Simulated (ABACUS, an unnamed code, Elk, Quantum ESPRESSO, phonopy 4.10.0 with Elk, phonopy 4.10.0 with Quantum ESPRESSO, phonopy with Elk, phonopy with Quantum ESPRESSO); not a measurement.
**SrV (Pm-3m): zone-centre modes from displaced atoms**

Aim: the zone-centre modes of SrV (Pm-3m) from the forces on displaced atoms, in more than one program.

Program: Quantum ESPRESSO 7.5. Level of theory: DFT PBEsol, scalar-relativistic, plane waves, PseudoDojo norm-conserving pseudopotentials (first level). Results are calculated unless marked as measured.

Report form: the programs' logs are mostly left out.

The structure was built from a prototype and need not be the compound's stable phase.

**1. The starting structure**

It takes space group Pm-3m (No. 221, cubic). Conventional cell: a = 4.026 Å, b = 4.026 Å, c = 4.026 Å, α = 90.00°, β = 90.00°, γ = 90.00°. Nearest to Sr lie 8 V at 3.49 Å. V has 8 Sr at 3.49 Å nearest. Farther neighbours are not listed.

**2. A probe with smearing**

A cheap run with smearing and empty bands tells whether the crystal has a gap, which sets the smearing width and the k meshes later on.

This step: DFT PBEsol, scalar-relativistic, plane waves, PAW; PAW set soft_1 (unnamed code).

input.yaml reads:

```yaml
crystal:
  lattice:
    - [4.02618241, 0.0, 0.0]
    - [0.0, 4.02618241, 0.0]
    - [0.0, 0.0, 4.02618241]
  atoms:
    - { symbol: Sr, position: [0.0, 0.0, 0.0] }
    - { symbol: V, position: [0.5, 0.5, 0.5] }
kpoints:
  mp_grid: { grid: [4, 4, 4] }
hamiltonian:
  xc: pbesol
  pseudopotentials: { kind: paw, paw: { folder: soft_1 }, xc_functional: pbe }
scf:
  occupations: { method: gaussian, width: 0.1 }
output:
  forces: true
  stress: true
  eigenvalues: true
```

Run with:

```sh
> dft run input.yaml --threads 2 --pin off --max-ram 5120MiB --backend cpu --events-out ev --progress --plain --runs-dir out
```

Elapsed: 0.54 s, on 2 threads of Intel Xeon Platinum 8375C at 2.90GHz (Ice Lake), shared host; peak memory 0.39 GiB; 0.92 s of CPU time.

Numbers from this step:

```
pressure          : -5.914 GPa
volume per atom   : 32.63 Å³
gap on the k-mesh : 0 eV
```

No gap opens on this mesh, so smearing is kept; the start stands at -5.9 GPa.

**3. The level's own cell, ABACUS PBEsol**

A level has its own equilibrium cell, which is sought here; levels that aren't relaxed below take the first one's cell. Plane waves with PseudoDojo NC potentials: the basis doesn't move with the atoms and converges with the cutoff.

This step: DFT PBEsol, scalar-relativistic, plane waves, PseudoDojo norm-conserving pseudopotentials (ABACUS 3.10.1).

relax.py reads:

```python
import os
import numpy as np
from ase.io import read, write
import re
import subprocess
from ase.calculators.calculator import Calculator, all_changes
from ase.data import atomic_masses, atomic_numbers
from ase.units import Bohr, GPa
from ase.constraints import FixSymmetry
from ase.optimize import BFGS
from ase.filters import FrechetCellFilter

INPUT = """INPUT_PARAMETERS
calculation scf
basis_type pw
dft_functional pbesol
ecutwfc 88.0
pseudo_dir ../pseudo
smearing_method fd
smearing_sigma 0.00735
scf_thr 1e-10
scf_nmax 200
mixing_type broyden
mixing_beta 0.5
symmetry 1
cal_force 1
cal_stress 1
"""
KPT = "K_POINTS\n0\nGamma\n10 10 10 0 0 0\n"


class Abacus(Calculator):
    implemented_properties = ['energy', 'free_energy', 'forces', 'stress']

    def calculate(self, atoms=None, properties=None, system_changes=all_changes):
        super().calculate(atoms, properties, system_changes)
        a, d = self.atoms, self.directory
        elements = list(dict.fromkeys(a.symbols))
        stru = 'ATOMIC_SPECIES\n' + ''.join(f'{e} {atomic_masses[atomic_numbers[e]]:.4f} {e}.upf\n' for e in elements)
        stru += f'\nLATTICE_CONSTANT\n{1 / Bohr:.10f}\n\nLATTICE_VECTORS\n' + ''.join('%.10f %.10f %.10f\n' % tuple(v) for v in a.cell)
        stru += '\nATOMIC_POSITIONS\nDirect\n'
        for e in elements:
            x = a.get_scaled_positions(wrap=False)[a.symbols == e]
            stru += f'\n{e}\n0.0\n{len(x)}\n' + ''.join('%.10f %.10f %.10f 1 1 1\n' % tuple(v) for v in x)
        os.makedirs(d, exist_ok=True)
        for name, text in (('INPUT', INPUT), ('KPT', KPT), ('STRU', stru)):
            open(f'{d}/{name}', 'w').write(text)
        subprocess.run('abacus > abacus.out', shell=True, cwd=d, check=True)
        log = open(f'{d}/OUT.ABACUS/running_scf.log').read()
        if 'convergence has not been achieved' in log:
            raise RuntimeError('SCF not converged')
        rows = lambda head, n, k: np.array([l.split()[-3:] for l in log.split(head)[-1].split('\n') if len(l.split()) == k and re.search(r'\d\.\d', l)][:n], float)
        self.results['energy'] = self.results['free_energy'] = float(re.findall(r'!FINAL_ETOT_IS\s+(\S+)', log)[-1])
        self.results['forces'] = rows('TOTAL-FORCE (eV/Angstrom)', len(a), 4)
        if 'TOTAL-STRESS' in log:
            self.results['stress'] = -rows('TOTAL-STRESS (KBAR)', 3, 3).flat[[0, 4, 8, 5, 2, 1]] * 0.1 * GPa


def calculator(label):
    return Abacus(directory=label)

atoms = read('POSCAR')
atoms.set_constraint(FixSymmetry(atoms, symprec=1e-3))
atoms.calc = calculator('relax')
opt = BFGS(FrechetCellFilter(atoms), trajectory='relax.traj')
if not opt.run(fmax=0.002, steps=80):
    raise RuntimeError('relaxation not converged')
print('cell', atoms.cell.cellpar().round(4), 'volume per atom', round(atoms.get_volume() / len(atoms), 4))
```

POSCAR reads:

```
Sr V 
 1.0000000000000000
     4.0261824099999997    0.0000000000000000    0.0000000000000000
     0.0000000000000000    4.0261824099999997    0.0000000000000000
     0.0000000000000000    0.0000000000000000    4.0261824099999997
 Sr  V  
   1   1
Direct
  0.0000000000000000  0.0000000000000000  0.0000000000000000
  0.5000000000000000  0.5000000000000000  0.5000000000000000
```

Run with:

```sh
> OMP_NUM_THREADS=2 python relax.py
```

The run was cut off at its time limit.

The time allotted to this level ran out, so this level gives no phonons.

**4. Relaxing the cell, Quantum ESPRESSO PBEsol**

This step: DFT PBEsol, scalar-relativistic, plane waves, PseudoDojo norm-conserving pseudopotentials (Quantum ESPRESSO 7.5).

relax.py reads:

```python
import os
import numpy as np
from ase.io import read, write
from ase.calculators.espresso import Espresso, EspressoProfile
from ase.constraints import FixSymmetry
from ase.optimize import BFGS
from ase.filters import FrechetCellFilter

def calculator(label):
    return Espresso(profile=EspressoProfile(command='mpirun -n 2 pw.x -nk 2', pseudo_dir=os.path.abspath('pseudo')), directory=label,
                    pseudopotentials={'Sr': 'Sr.upf', 'V': 'V.upf'}, kpts=(10, 10, 10),
                    input_data=dict(ecutwfc=88.0, ecutrho=352.0, occupations='smearing', smearing='fd', degauss=0.00735, conv_thr=1e-10,
                                    mixing_beta=0.7, electron_maxstep=200, tprnfor=True, tstress=True))

atoms = read('POSCAR')
atoms.set_constraint(FixSymmetry(atoms, symprec=1e-3))
atoms.calc = calculator('relax')
opt = BFGS(FrechetCellFilter(atoms), trajectory='relax.traj')
if not opt.run(fmax=0.002, steps=80):
    raise RuntimeError('relaxation not converged')
print('cell', atoms.cell.cellpar().round(4), 'volume per atom', round(atoms.get_volume() / len(atoms), 4))
```

POSCAR is that of step 3.

Run with:

```sh
> python relax.py
```

Step by step:

```csv
step,energy less that of the first step (eV),volume (Å³)
1,0.0000,65.26
2,-0.0510,63.73
3,-0.2901,48.33
4,-0.2998,50.80
5,-0.3000,50.52
```

```csv
"conventional cell, symmetrised",before,after,change
a (Å),4.026,3.697,-8.2 %
b (Å),4.026,3.697,-8.2 %
c (Å),4.026,3.697,-8.2 %
volume (Å³/atom),32.63,25.26,-22.6 %
```

Final coordinates:

```
CELL_PARAMETERS angstrom
3.69666 0.00000 0.00000
0.00000 3.69666 0.00000
0.00000 0.00000 3.69666
ATOMIC_POSITIONS crystal
Sr 0.00000 0.00000 0.00000
V 0.50000 0.50000 0.50000
```

Worked out from the results:

- volume per atom: 25.26 Å³

The cutoff is raised for this step, since the stress converges more slowly than the forces and a low one would shrink the cell.

**5. Displaced cells, Quantum ESPRESSO PBEsol (own cell)**

At the zone centre all cells move alike, so single atoms of the unit cell are moved, by 0.02 Å along the few directions that symmetry leaves unlike.

forces.py reads:

```python
import os
import numpy as np
from ase.io import read, write
from ase.calculators.espresso import Espresso, EspressoProfile
from glob import glob

def calculator(label):
    return Espresso(profile=EspressoProfile(command='mpirun -n 2 pw.x -nk 2', pseudo_dir=os.path.abspath('pseudo')), directory=label,
                    pseudopotentials={'Sr': 'Sr.upf', 'V': 'V.upf'}, kpts=(10, 10, 10),
                    input_data=dict(ecutwfc=76.0, ecutrho=304.0, occupations='smearing', smearing='fd', degauss=0.00735, conv_thr=1e-10,
                                    mixing_beta=0.7, electron_maxstep=200, tprnfor=True, tstress=False))

forces = []
for name in sorted(glob('POSCAR-*')):
    atoms = read(name, format='vasp')
    atoms.calc = calculator(name.replace('POSCAR', 'disp'))
    forces.append(atoms.get_forces())
    print(name, 'energy', round(atoms.get_potential_energy(), 6), 'eV  largest force', round(float(abs(forces[-1]).max()), 5), 'eV/A', flush=True)
np.save('forces.npy', np.array(forces))
```

POSCAR reads:

```
Sr V 
 1.0000000000000000
     3.6966635999999999    0.0000000000000000    0.0000000000000000
     0.0000000000000000    3.6966635999999999    0.0000000000000000
     0.0000000000000000    0.0000000000000000    3.6966635999999999
 Sr  V  
   1   1
Direct
  0.0000000000000000  0.0000000000000000  0.0000000000000000
  0.4999999999999999  0.4999999999999999  0.4999999999999999
```

displace.py reads:

```python
import phonopy
from phonopy.interface.calculator import read_crystal_structure, write_supercells_with_displacements

cell, info = read_crystal_structure('POSCAR', interface_mode='vasp')
ph = phonopy.Phonopy(cell, supercell_matrix=[1, 1, 1], primitive_matrix='P')
ph.generate_displacements(distance=0.02)
write_supercells_with_displacements('vasp', ph.supercell, ph.supercells_with_displacements)
ph.save('phonopy_disp.yaml')
print(len(ph.supercells_with_displacements), 'displaced supercells of', len(ph.supercell), 'atoms')
```

Run with:

```sh
> python displace.py
> python forces.py
```

The largest force component is 0.075 eV/Å.

**6. From forces to phonons, Quantum ESPRESSO PBEsol (own cell)**

Forces over shifts give the constants, symmetry fills in the rest, and the drift of the forces is removed so that the acoustic modes vanish at Γ.

phonons.py reads:

```python
import numpy as np
import phonopy

ph = phonopy.load('phonopy_disp.yaml', produce_fc=False, is_nac=False)
f = np.load('forces.npy')
ph.forces = f - f.mean(axis=1, keepdims=True)
ph.produce_force_constants()
ph.symmetrize_force_constants()
ph.run_qpoints([[0, 0, 0]])
print('THz', np.round(ph.qpoints.frequencies[0], 3))
ph.set_irreps([0, 0, 0], degeneracy_tolerance=0.05)
ph.show_irreps()
```

Run with:

```sh
> python phonons.py
```

Worked out from the results:

* highest optical zone-centre mode (no LO-TO term): 177.2 cm⁻¹
* lowest optical zone-centre mode: 177.2 cm⁻¹

No LO-TO term; unit eigenvectors of the mass-weighted matrix. Modes at Γ, with each element's share of the kinetic energy:

```csv
mode,frequency (cm⁻¹),symmetry,Sr %,V %
1,0.0,T1u,63,37
2,0.0,T1u,63,37
3,0.0,T1u,63,37
4,177.2,T1u,37,63
5,177.2,T1u,37,63
6,177.2,T1u,37,63
```

Displacements in mode 5 (177.2 cm⁻¹), the largest set to 1:
```
Sr1  0.00  0.00 -0.58
V2   0.00  0.00  1.00
```

The lowest optical mode at Γ lies at 177 cm⁻¹.

**7. Forces on displaced atoms, Elk PBEsol**

An all-electron basis needs no pseudopotential; its forces carry a basis error. Each shift is made both ways, which removes forces left at rest.

This step: DFT PBEsol, all-electron LAPW, scalar-relativistic valence (Elk 11.2.3 (patched)).

forces.py reads:

```python
import os
import numpy as np
from ase.io import read, write
from ase.calculators.elk import ELK, ElkProfile
from glob import glob

def calculator(label):
    return ELK(profile=ElkProfile(command='elk', sppath=os.path.abspath('species') + '/'), directory=label, tasks=[0], xctype=22, ngridk=np.array((12, 12, 12)),
               rgkmax=7.5, gmaxvr=14.0, lmaxo=8, lmaxapw=10, stype=3, swidth=0.00367, epspot=1e-8, epsengy=1e-6, maxscl=200, mixtype=3, nempty=6)

forces = []
for name in sorted(glob('POSCAR-*')):
    atoms = read(name, format='vasp')
    atoms.calc = calculator(name.replace('POSCAR', 'disp'))
    forces.append(atoms.get_forces())
    print(name, 'energy', round(atoms.get_potential_energy(), 6), 'eV  largest force', round(float(abs(forces[-1]).max()), 5), 'eV/A', flush=True)
np.save('forces.npy', np.array(forces))
```

POSCAR is that of step 5.

displace.py, as its differences from that of step 5:

```diff
@@ -5,3 +5,3 @@
 ph = phonopy.Phonopy(cell, supercell_matrix=[1, 1, 1], primitive_matrix='P')
-ph.generate_displacements(distance=0.02)
+ph.generate_displacements(distance=0.03, is_plusminus=True)
 write_supercells_with_displacements('vasp', ph.supercell, ph.supercells_with_displacements)
```

Run with:

```sh
> python displace.py
> OMP_NUM_THREADS=2 python forces.py
```

Numbers from this step:

- net force left over, by displaced cell: 0, 0, 0, 0 eV/Å

The largest force component is 0.12 eV/Å.

**8. From forces to phonons, Elk PBEsol**

phonons.py is that of step 6.

Run with:

```sh
> python phonons.py
```

Numbers from this step:

```
highest optical zone-centre mode (no LO-TO term) : 181.2 cm⁻¹
lowest optical zone-centre mode                  : 181.2 cm⁻¹
```

No LO-TO term; unit eigenvectors of the mass-weighted matrix. Modes at Γ, with each element's share of the kinetic energy:

```csv
mode,frequency (cm⁻¹),symmetry,Sr %,V %
1,0.0,T1u,63,37
2,0.0,T1u,63,37
3,0.0,T1u,63,37
4,181.2,T1u,37,63
5,181.2,T1u,37,63
6,181.2,T1u,37,63
```

The highest optical mode goes from 177 cm⁻¹ in the first level to 181 cm⁻¹ in the same cell.

**9. Side by side: Quantum ESPRESSO PBEsol PseudoDojo 76 (own cell) and Elk PBEsol**

Both runs label their modes, so like is set beside like.

Worked out from the results:

* root-mean-square difference: 3.94 cm⁻¹
* largest difference: 3.94 cm⁻¹

Optical modes, paired by symmetry label. Frequencies side by side, by row:

```csv
q (reciprocal lattice),mode,Quantum ESPRESSO PBEsol PseudoDojo 76 (own cell) (cm⁻¹),Elk PBEsol (cm⁻¹)
0 0 0,4,177.2,181.2
0 0 0,5,177.2,181.2
0 0 0,6,177.2,181.2
```

The largest difference on the solved modes is 3.9 cm⁻¹, 2.2 % of the first level's highest frequency, on a mode that goes from 177 to 181 cm⁻¹.

**10. All levels side by side**

Results are set side by side.

Optical modes at the zone centre, no LO-TO term. Levels:

```csv
level,volume (Å³/atom),highest (cm⁻¹),median (cm⁻¹),lowest optical (cm⁻¹),imaginary modes
Quantum ESPRESSO PBEsol PseudoDojo 76 (own cell),25.26,177.2,177.2,177.2,0
Elk PBEsol,25.26,181.2,181.2,181.2,0
```

The highest mode spans 177.2 to 181.2 cm⁻¹ over the rows.

**11. Results**

```json
{"space group after relaxation": "Pm-3m", "highest and lowest optical mode, Quantum ESPRESSO PBEsol PseudoDojo 76 (own cell)": "177 and 177 cm⁻¹", "highest and lowest optical mode, Elk PBEsol": "181 and 181 cm⁻¹", "highest optical zone-centre mode (no LO-TO term) (first level)": "177.2 cm⁻¹"}
```

**Reading.** With Quantum ESPRESSO PBEsol the optical modes of SrV at the zone centre lie at 177 cm⁻¹, so it is stable at Γ. In the first level's cell, Elk PBEsol misses Quantum ESPRESSO PBEsol PseudoDojo 76 by 2.2 % of its highest frequency (root mean square). Elk is the one all-electron program here; Quantum ESPRESSO PBEsol PseudoDojo 76 (own cell) comes nearest to it, within 2.2 %. The levels ran on unlike k meshes (10×10×10 and 12×12×12), which enters the differences in a metal. No phonons were obtained from ABACUS PBEsol. No row of the table has an imaginary mode at the zone centre; other wavevectors were not solved. These are harmonic frequencies at zero temperature: anharmonic shifts and linewidths and thermal expansion are left out. In a metal the frequencies hang on the k mesh and the smearing, most of all near Kohn anomalies. The runs are without spin polarisation, although the cell has an odd electron count or an open d or f shell, so a magnetic state was not tested. The unnamed code's run uses PAW files made for PBE under another functional. The structure is a hypothetical one, built on a prototype. The electrons are smeared by 0.1 eV in the forces, which acts like an electron temperature; in a metal or semimetal, modes can move by several per cent with it and with the k mesh.

[Host names and launcher messages were left out of these logs when they were recorded.]

[Logs are printed without paths, hosts, clocks, repeated set-up lines and the standing remarks that a program may print on its own settings, such as how far it seeks lower states.]

[Hosts, paths, dates, database ids (printed as entryN), source tags and the programs' standing remarks are cut or masked in the printed files.]
